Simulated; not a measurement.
# A AlN/MgO heterostructure: alignment and tunnelling, part 2 of 5

Wanted: offsets, T(E) and decay with thickness for AlN/MgO. The lead is AlN rock salt(001) and the layer set into it MgO rock salt(001), on a common net of side 2.942 Å (+2.2 % and -2.1 % against typed lattice constants near PBE's). Layer spacings come from each crystal relaxed along the normal on that net, and the joins take the mean spacing. The first steps treat the bulk crystals alone. r2SCAN has lattice constants of its own, so the true strain differs.

r2SCAN DFT, plane waves, PAW files (the session's first sound run).

So far. Step 3 (Band edges, strain 0.0223, crystal AlN rock salt(001)): The searched edges give 4.76 eV, as on the mesh.

## (4) Relaxing along the normal, strain -0.021, crystal MgO rock salt(001)

System of this step: MgO. The structure is tetragonal, space group I4/mmm (No. 139). Conventional cell: a = 2.942 Å, b = 2.942 Å, c = 4.313 Å, α = 90.00°, β = 90.00°, γ = 90.00°. Nearest to O lie 6 Mg at 2.08 to 2.16 Å. Nearest to Mg lie 6 O at 2.08 to 2.16 Å. Farther neighbours and most contacts between anions are not listed.

The crystal is held to the common net and relaxed along the normal.

input.yaml

```yaml
crystal:
  lattice:
    - [2.942, 0.0, 0.0]
    - [0.0, 2.942, 0.0]
    - [0.0, 0.0, 4.3125685896]
  atoms:
    - { symbol: O, position: [0.0, 0.0, 0.0] }
    - { symbol: Mg, position: [0.5, 0.5, 0.0] }
    - { symbol: O, position: [0.5, 0.5, 0.5] }
    - { symbol: Mg, position: [0.0, 0.0, 0.5] }
kpoints:
  mp_grid: { grid: [8, 8, 6] }
scf:
  occupations: { method: fixed }
  max_iter: 120
hamiltonian:
  xc: r2scan
output: {}
relax:
  f_tol: 0.01
  max_steps: 40
  cell: { fix: [a, b, angles] }
```

Started as:

```bash
$ dft run input.yaml --threads 4 --pin off --max-ram 8192MiB --backend cpu --events-out ev --progress --plain --runs-dir out
```

Numbers of over 12 decimals in the logs are rounded to 6 here.

The program printed:

```text
[...]
Crystal: 4 atoms, lattice volume = 37.327 Å³
Basis set: ecut = 500 eV, 951 PW (Γ), exchange–correlation on 96×96×128 points (64 copies of the dense FFT grid, shifted against one another)
Bands: 20, of which v1, the nominal top of the filled ones, is band 16 counted from 1 (15 counted from 0)
Symmetry: 32 space group operations
[...]
k-points: 60 of 384
[...]
SCF iter   1: F=—  HF=-4996.482604 eV  |F-HF|=—  |Δ(HF+E_count)|=         —  Δρ=9.79e-3  dr2=2.07e-2  dr2_τ=1.42e-1  ethr=1.77e-3  ⟨swp⟩=4.8  Hψ=5149  notcnv=0  defer=98
[...]
SCF iter   6: F=-4996.649378 eV  HF=-4996.649378 eV  |F-HF|=2.31e-9  |Δ(HF+E_count)|=   1.78e-7  Δρ=8.45e-6  dr2=5.40e-9  dr2_τ=1.88e-9  ethr=3.13e-10  ⟨swp⟩=4.0  Hψ=3661  notcnv=0
SCF 1 converged in 6 iterations: F = -4996.649378 eV  dr2 = 5.40e-9
[...]
relax step   1: F+E_penalty+E_count = -4996.64937778 eV  Δ(F+E_penalty+E_count) = +0.000e0 eV  max|allowed force component| = 9.935e-29 eV/Å  Δτ_max = 0.0000 Å  P = -0.307 GPa  Ω = 37.327 Å³  fix = [a, b, alpha, beta, gamma]  reactions: a +2.069, b +2.069 GPa  (6 SCF iters, dr2 threshold 1.00e-7 eV, accepted)
Crystal: 4 atoms, lattice volume = 37.125 Å³
[...]
SCF iter   4: F=-4996.655007 eV  HF=-4996.655007 eV  |F-HF|=8.27e-8  |Δ(HF+E_count)|=   2.75e-7  Δρ=3.02e-5  dr2=1.84e-7  dr2_τ=2.29e-8  ethr=1.25e-9  ⟨swp⟩=4.8  Hψ=3986  notcnv=0
SCF 2 converged in 4 iterations: F = -4996.655007 eV  dr2 = 1.84e-7
relax step   2: F+E_penalty+E_count = -4996.65500673 eV  Δ(F+E_penalty+E_count) = -5.629e-3 eV  max|allowed force component| = 1.265e-28 eV/Å  Δτ_max = 0.0000 Å  P = +0.475 GPa  Ω = 37.125 Å³  energy of the carried Pulay correction = +9.508e-5 eV  fix = [a, b, alpha, beta, gamma]  reactions: a +2.575, b +2.575 GPa  (4 SCF iters, dr2 threshold 4.00e-7 eV, accepted)
Crystal: 4 atoms, lattice volume = 36.563 Å³
Basis set: ecut = 500 eV, 935 PW (Γ), exchange–correlation on 96×96×128 points (64 copies of the dense FFT grid, shifted against one another)
[...]
SCF iter   5: F=-4996.661139 eV  HF=-4996.661139 eV  |F-HF|=3.35e-8  |Δ(HF+E_count)|=   2.97e-8  Δρ=1.78e-5  dr2=4.02e-8  dr2_τ=7.81e-9  ethr=1.25e-9  ⟨swp⟩=4.1  Hψ=3784  notcnv=0
SCF 3 converged in 5 iterations: F = -4996.661139 eV  dr2 = 4.02e-8
relax step   3: F+E_penalty+E_count = -4996.66113905 eV  Δ(F+E_penalty+E_count) = -6.132e-3 eV  max|allowed force component| = 6.705e-30 eV/Å  Δτ_max = 0.0000 Å  P = +2.873 GPa  Ω = 36.563 Å³  energy of the carried Pulay correction = +3.637e-4 eV  fix = [a, b, alpha, beta, gamma]  reactions: a +4.045, b +4.045 GPa  (5 SCF iters, dr2 threshold 4.00e-7 eV, accepted)
[...]
relax step   4: F+E_penalty+E_count = -4996.66120914 eV  Δ(F+E_penalty+E_count) = -7.009e-5 eV  max|allowed force component| = 8.135e-30 eV/Å  Δτ_max = 0.0000 Å  P = +2.558 GPa  Ω = 36.632 Å³  energy of the carried Pulay correction = +3.302e-4 eV  fix = [a, b, alpha, beta, gamma]  reactions: a +3.859, b +3.859 GPa  (3 SCF iters, dr2 threshold 4.00e-7 eV, accepted)
[...]
SCF iter   5: F=-4996.660858 eV  HF=-4996.660858 eV  |F-HF|=9.09e-13  |Δ(HF+E_count)|=  2.04e-10  Δρ=1.04e-7  dr2=1.29e-12  dr2_τ=3.71e-13  ethr=1.00e-12  ⟨swp⟩=4.1  Hψ=3906  notcnv=0
SCF 5 converged in 5 iterations: F = -4996.660858 eV  dr2 = 1.29e-12
relax step   5: F+E_penalty+E_count = -4996.66085838 eV  Δ(F+E_penalty+E_count) = +3.508e-4 eV  max|allowed force component| = 5.565e-30 eV/Å  Δτ_max = 0.0000 Å  P = +2.566 GPa  Ω = 36.632 Å³  fix = [a, b, alpha, beta, gamma]  reactions: a +3.865, b +3.865 GPa  stress off target by 3.06e-2 GPa on what of the cell is left free  SCF on the basis re-selected at this cell (its energy is not comparable with the rows above)  (5 SCF iters)
[...]
SCF converged after 5 iterations
Free energy (F): -4996.660858 eV
[...]
Internal energy: -4996.660858 eV  (E = F + TS)
E sigma→0 (E₀):  -4996.660858 eV
Fermi energy:    7.985203 eV
[...]
--- Stress (GPa, compression-positive) ---
        3.864854       0.000000       0.000000
        0.000000       3.864854       0.000000
        0.000000       0.000000      -0.030621
  P = ⅓ Tr σ = 2.5664 GPa (25.664 kbar)
--- Relaxed structure (4 steps of the walk, 4 accepted, 1 SCFs on fresh bases) ---
[...]
cell:  # Å, volume = 36.6324 Å³
    - [2.942, 0, 0.0]
    - [0, 2.942, 0.0]
    - [0.0, 0.0, 4.232338]
  atoms:
    - { symbol: O, position: [0, 0, 0] }
    - { symbol: Mg, position: [0.5, 0.5, 0] }
    - { symbol: O, position: [0.5, 0.5, 0.500000] }
    - { symbol: Mg, position: [0, 0, 0.500000] }
```

The job ended after 4.6 s (4 threads of Arm Neoverse V2, shared host; peak memory 0.42 GiB; 17 s of CPU time).

Step by step:

```tsv
step	energy less that of the first step (eV)	largest force component (eV/Å)	pressure (GPa)	volume (Å³)
1	0.0000	0.0000	-0.31	37.33
2	-0.0056	0.0000	0.48	37.13
3	-0.0118	0.0000	2.87	36.56
4	-0.0118	0.0000	2.56	36.63
5*	-0.0115	0.0000	2.57	36.63
```

Relaxation steps marked * repeat the geometry before them on a plane-wave basis chosen anew for their cell, so energy and pressure can jump there.

Forces are held to the 32 operations that the run works with; a distortion that breaks them can't arise in this run.

```tsv
conventional cell, symmetrised	before	after	change
a (Å)	2.942	2.942	+0.0 %
b (Å)	2.942	2.942	+0.0 %
c (Å)	4.313	4.232	-1.9 %
volume (Å³/atom)	9.33	9.16	-1.9 %
```

The relaxed structure:

```cif
data_structure
_symmetry_space_group_name_H-M 'P 1'
_symmetry_Int_Tables_number 1
_cell_length_a 2.9420
_cell_length_b 2.9420
_cell_length_c 4.2323
_cell_angle_alpha 90.000
_cell_angle_beta 90.000
_cell_angle_gamma 90.000
_cell_volume 36.63
loop_
_atom_site_label
_atom_site_type_symbol
_atom_site_fract_x
_atom_site_fract_y
_atom_site_fract_z
_atom_site_occupancy
O1 O 0.00000 0.00000 0.00000 1
Mg2 Mg 0.50000 0.50000 0.00000 1
O3 O 0.50000 0.50000 0.50000 1
Mg4 Mg 0.00000 0.00000 0.50000 1
```

This step gave:

```yaml
free_energy: -4996.6609 eV
fermi_energy: 7.985 eV
pressure: 2.566 GPa
```

## (5) Band edges, strain -0.021, crystal MgO rock salt(001)

The band edges of the next crystal.

Changes to input.yaml since step 4:

```diff
@@ -4,3 +4,3 @@
     - [0.0, 2.942, 0.0]
-    - [0.0, 0.0, 4.3125685896]
+    - [0.0, 0.0, 4.2323383166]
   atoms:
@@ -12,2 +12,3 @@
   mp_grid: { grid: [8, 8, 6] }
+  band_path: { path: [VBM, CBM], npoints: 24 }
 scf:
@@ -17,6 +18,7 @@
   xc: r2scan
-output: {}
-relax:
-  f_tol: 0.01
-  max_steps: 40
-  cell: { fix: [a, b, angles] }
+output:
+  eigenvalues: true
+checkpoint:
+  write: MgO.run
+  compress: false
+  write_wavefunctions: false
```

The program printed:

```text
[...]
Crystal: 4 atoms, lattice volume = 36.632 Å³
Basis set: ecut = 500 eV, 935 PW (Γ), exchange–correlation on 96×96×128 points (64 copies of the dense FFT grid, shifted against one another)
Bands: 20, of which v1, the nominal top of the filled ones, is band 16 counted from 1 (15 counted from 0)
Symmetry: 32 space group operations
[...]
k-points: 60 of 384
[...]
SCF iter   1: F=—  HF=-4996.488853 eV  |F-HF|=—  |Δ(HF+E_count)|=         —  Δρ=9.73e-3  dr2=1.94e-2  dr2_τ=1.48e-1  ethr=1.77e-3  ⟨swp⟩=4.7  Hψ=5134  notcnv=0  defer=96
[...]
SCF iter   6: F=-4996.660858 eV  HF=-4996.660858 eV  |F-HF|=1.18e-8  |Δ(HF+E_count)|=   3.04e-9  Δρ=6.65e-6  dr2=1.58e-8  dr2_τ=1.17e-9  ethr=6.38e-11  ⟨swp⟩=2.9  Hψ=4248  notcnv=0
SCF 1 converged in 6 iterations: F = -4996.660858 eV  dr2 = 1.58e-8
[...]
SCF converged after 6 iterations
Free energy (F): -4996.660858 eV
[...]
Internal energy: -4996.660858 eV  (E = F + TS)
E sigma→0 (E₀):  -4996.660858 eV
Fermi energy:    7.985318 eV
[...]
--- Band table (eV; the first three rows and the last of 60) ---
  k-point 0: bands = [... 12 lower, 6.6202, 7.9511, 7.9511, 7.9853, 13.7916, 18.1569, 19.3348, 22.3315]
  k-point 1: bands = [... 12 lower, 6.6959, 7.4789, 7.8451, 7.8451, 14.3799, 18.3878, 19.2232, 22.3970]
  k-point 2: bands = [... 12 lower, 6.9108, 6.9108, 7.5706, 7.5706, 15.7036, 18.5221, 19.0776, 21.7670]
  k-point 59: bands = [... 12 lower, 4.9401, 4.9401, 6.2115, 6.2115, 20.7873, 20.7873, 20.7873, 20.7873]
```

It took 2.7 s on 4 threads; peak memory 0.38 GiB.

This step gave:

| Item | Value |
| --- | --- |
| gap on the k-mesh | 5.806 eV |
| gap on path | 5.806 eV, by band count; negative where bands overlap |

Levels at VBM (eV): -4.22, -1.37, -1.37, -0.03, -0.03, 0.00, 5.81.

The searched edges give 5.81 eV, as on the mesh.

## (6) Transmission through the layer, stack AlN 9 / MgO 1, barrier thickness 2.05 Å

This step: r2SCAN DFT, plane waves, PAW files; ballistic transmission by layer matching, the first crystal as both leads.

System of this step: AlN (9) / MgO (1). The cell holds 20 atoms: 9 N, 9 Al, 1 O and 1 Mg. Its edges and angles: a = 2.942 Å, b = 2.942 Å, c = 19.895 Å, α = 90.0°, β = 90.0°, γ = 90.0°. Regions: 0: AlN, 18 atoms (9 N and 9 Al); 1: MgO, 2 atoms (1 O and 1 Mg). The structure's axis is c.

The layer is set into the first crystal, whose middle serves as both leads. T(E) is solved over a window about the lead's gap, at the wavevectors (0, 0).

input.yaml

```yaml
crystal:
  lattice:
    - [2.942, 0.0, 0.0]
    - [0.0, 2.942, 0.0]
    - [0.0, 0.0, 19.8949062468]
  atoms:
    - { symbol: "N", position: [0.0, 0.0, 0.0] }
    - { symbol: Al, position: [0.5, 0.5, 0.0] }
    - { symbol: "N", position: [0.5, 0.5, 0.0992925127] }
    - { symbol: Al, position: [0.0, 0.0, 0.0992925127] }
    - { symbol: "N", position: [0.0, 0.0, 0.1985850255] }
    - { symbol: Al, position: [0.5, 0.5, 0.1985850255] }
    - { symbol: "N", position: [0.5, 0.5, 0.2978775382] }
    - { symbol: Al, position: [0.0, 0.0, 0.2978775382] }
    - { symbol: "N", position: [0.0, 0.0, 0.397170051] }
    - { symbol: Al, position: [0.5, 0.5, 0.397170051] }
    - { symbol: "N", position: [0.5, 0.5, 0.4964625637] }
    - { symbol: Al, position: [0.0, 0.0, 0.4964625637] }
    - { symbol: "N", position: [0.0, 0.0, 0.5957550765] }
    - { symbol: Al, position: [0.5, 0.5, 0.5957550765] }
    - { symbol: "N", position: [0.5, 0.5, 0.6950475892] }
    - { symbol: Al, position: [0.0, 0.0, 0.6950475892] }
    - { symbol: "N", position: [0.0, 0.0, 0.794340102] }
    - { symbol: Al, position: [0.5, 0.5, 0.794340102] }
    - { symbol: O, position: [0.5, 0.5, 0.897170051] }
    - { symbol: Mg, position: [0.0, 0.0, 0.897170051] }
kpoints:
  mp_grid: { grid: [8, 8, 1] }
scf:
  occupations: { method: fixed }
  max_iter: 120
hamiltonian:
  xc: r2scan
output:
  eigenvalues: true
  transmission:
    leads: [[8, 10]]
    kpoints: [[0.0, 0.0]]
    e_range: [-1.5, 6.8]
    de: 0.1
  write_potential: true
  write_density: true
  volumetric_format: npy
```

The program printed:

```text
[...]
Crystal: 20 atoms, lattice volume = 172.198 Å³
Basis set: ecut = 500 eV, 4393 PW (Γ), exchange–correlation on 96×96×600 points (64 copies of the dense FFT grid, shifted against one another)
Bands: 64, of which v1, the nominal top of the filled ones, is band 44 counted from 1 (43 counted from 0)
Symmetry: 16 space group operations
[...]
k-points: 15 of 64
[...]
SCF iter   1: F=—  HF=-10849.669758 eV  |F-HF|=—  |Δ(HF+E_count)|=         —  Δρ=7.90e-3  dr2=1.15e-1  dr2_τ=1.43e0  ethr=1.77e-3  ⟨swp⟩=5.5  Hψ=3584  notcnv=0  defer=250
[...]
SCF iter   8: F=-10850.880650 eV  HF=-10850.880650 eV  |F-HF|=7.59e-10  |Δ(HF+E_count)|=   3.46e-8  Δρ=2.84e-6  dr2=8.62e-9  dr2_τ=1.98e-9  ethr=1.14e-10  ⟨swp⟩=20.9  Hψ=6784  notcnv=0
SCF 1 converged in 8 iterations: F = -10850.880650 eV  dr2 = 8.62e-9
[...]
transmission: 3 of 29 steps passed
transmission: 11 of 29 steps passed
[...]
transmission: 29 of 29 steps passed
SCF converged after 8 iterations
Free energy (F): -10850.880650 eV
[...]
Internal energy: -10850.880650 eV  (E = F + TS)
E sigma→0 (E₀):  -10850.880650 eV
Fermi energy:    10.598527 eV
[...]
--- Band table (eV; the first three rows and the last of 15) ---
  k-point 0: bands = [... 40 lower, 10.2791, 10.2791, 10.5985, 10.5985, 15.5359, 15.7974, 16.1750, 16.3738, ... 16 higher]
  k-point 1: bands = [... 40 lower, 10.1663, 10.1923, 10.2481, 10.5351, 16.0136, 16.3144, 16.5552, 17.1827, ... 16 higher]
  k-point 2: bands = [... 40 lower, 9.8225, 9.8785, 10.1189, 10.3170, 16.7395, 16.9867, 17.2336, 17.8099, ... 16 higher]
  k-point 14: bands = [... 40 lower, 7.7032, 8.0063, 8.0850, 8.0850, 15.3173, 16.1668, 16.5287, 16.5329, ... 16 higher]
--- Transmission ---
  basis      : 89 plane waves across, 29 finite elements along
  points     : 1, as listed
  energies   : 84 from -1.500000 to 6.800000 eV about the Fermi level, 0.100000 eV apart; the leads are filled to 2.359381 eV, and channels, transmission and decay are at 2.400000 eV
  crystal 0  : N1Al1, at the sites [8, 10], period 1.9754 Å, over 17.78 Å; its Hamiltonian steps by up to 0.1 meV
    offset         : up to 0.0000 Å between an atom of the period and one for which it stands
    channels       : 0.000000e0 a spin
    conductance    : none, the energies end too early or step too widely for 300 K: set another output.transmission.e_range or a lower de, or, where they end at an eighth of basis.ecutwfc, a higher one
    slowest decay  : 0.3739 /Å at (0.0000, 0.0000)
  junction   : crystal 0 to crystal 0, 8.19 to 26.11 Å
    transmission   : 0.000000e0 a spin
[...]
```

Run time: 7.4 s. Hardware: 4 threads; peak memory 1 GiB; 29 s of CPU time.

A gap read on the k-mesh alone can miss the band edges.

Numbers from this step:

```
free energy                                     : -10850.8807 eV
Fermi energy                                    : 10.60 eV
gap on the k-mesh                               : 4.719 eV
potential step in the lower lead                : 0.1 meV
slowest decay in the lead, at its filling level : 0.3739 Å⁻¹
```

One spin. Transmission, mean over the listed wavevectors against energy, zero at the highest filled level on the SCF mesh:

energy (eV), transmission, mean over the listed wavevectors and a bar:
```
    -1.50       1.07 #####################
    -1.30       1.03 ####################
    -1.10       0.96 ###################
    -0.80       0.80 ################
    -0.60       0.62 ############
    -0.40       0.32 ######
    -0.20       0.11 ##
     0.00       0.04 #
     0.10       0.00 
     0.30       0.00 
     0.50       0.00 
     0.70       0.00 
     1.00       0.00 
     1.20       0.00 
     1.40       0.00 
     1.60       0.00 
     1.90       0.00 
     2.10       0.00 
     2.30       0.00 
     2.50       0.00 
     2.80       0.00 
     3.00       0.00 
     3.20       0.00 
     3.40       0.00 
     3.70       0.00 
     3.90       0.00 
     4.10       0.00 
     4.30       0.00 
     4.60       0.00 
     4.80       0.00 
     5.00       0.63 ############
     5.10       0.87 #################
     5.20       0.36 #######
     5.50       0.04 #
     5.70       0.01 
     5.90       0.41 ########
     6.10       1.19 #######################
     6.40       1.48 #############################
     6.60       1.53 ##############################
     6.80       1.54 ##############################
```

Lower lead, k parallel (0, 0); values up to 1.5 1/Å, a degenerate pair printed once or twice; energies at which all values exceed this have no row. The Im kz of the slowest decaying states by energy, zero at the highest filled level on the SCF mesh:

```tsv
energy (eV)	decay 1 (Å⁻¹)	decay 2 (Å⁻¹)	decay 3 (Å⁻¹)	decay 4 (Å⁻¹)
-1.5000	0.849	1.37	-	-
-1.3000	0.837	1.35	-	-
-1.0000	0.818	1.32	-	-
-0.8000	0.805	1.30	-	-
-0.5000	0.786	1.27	-	-
-0.3000	0.0464	0.773	1.25	-
0.0000	0.170	0.752	1.22	-
0.2000	0.153	0.212	0.738	1.20
0.5000	0.258	0.287	0.716	1.16
0.7000	0.282	0.344	0.701	1.14
1.0000	0.310	0.408	0.678	1.11
1.2000	0.326	0.443	0.662	1.08
1.5000	0.344	0.486	0.636	1.05
1.7000	0.354	0.510	0.619	1.02
2.0000	0.365	0.542	0.591	0.984
2.2000	0.370	0.559	0.572	0.957
2.5000	0.375	0.541	0.583	0.916
2.7000	0.377	0.519	0.596	0.887
3.0000	0.376	0.483	0.614	0.842
3.2000	0.373	0.458	0.624	0.810
3.5000	0.367	0.417	0.637	0.760
3.7000	0.360	0.386	0.645	0.725
4.0000	0.334	0.347	0.654	0.669
4.2000	0.293	0.336	0.629	0.659
4.5000	0.217	0.316	0.563	0.666
4.7000	0.143	0.298	0.514	0.669
5.0000	0.266	0.431	0.672	-
5.2000	0.239	0.365	0.674	-
5.5000	0.185	0.234	0.675	-
5.7000	0.0432	0.131	0.675	-
6.0000	0.674	-	-	-
6.2000	0.673	-	-	-
6.5000	0.670	-	-	-
6.7000	0.667	-	-	-
```

At the listed wavevectors the lead's channels close after +0.00 eV and open again at +4.90 eV (grid energies). At +5.10 eV, 0.2 eV over the upper of these grid energies, the mean transmission is 0.87, and at -0.20 eV it is 0.11. In the worse lead the potential repeats within 0.1 meV, which the program lets pass.

[end of part 2 of 5]

[Logs are printed without paths, hosts, clocks, repeated set-up lines and the standing remarks that a program may print on its own settings, such as how far it seeks lower states.]

[Hosts, paths, dates, database ids (printed as entryN), source tags and the programs' standing remarks are cut or masked in the printed files.]
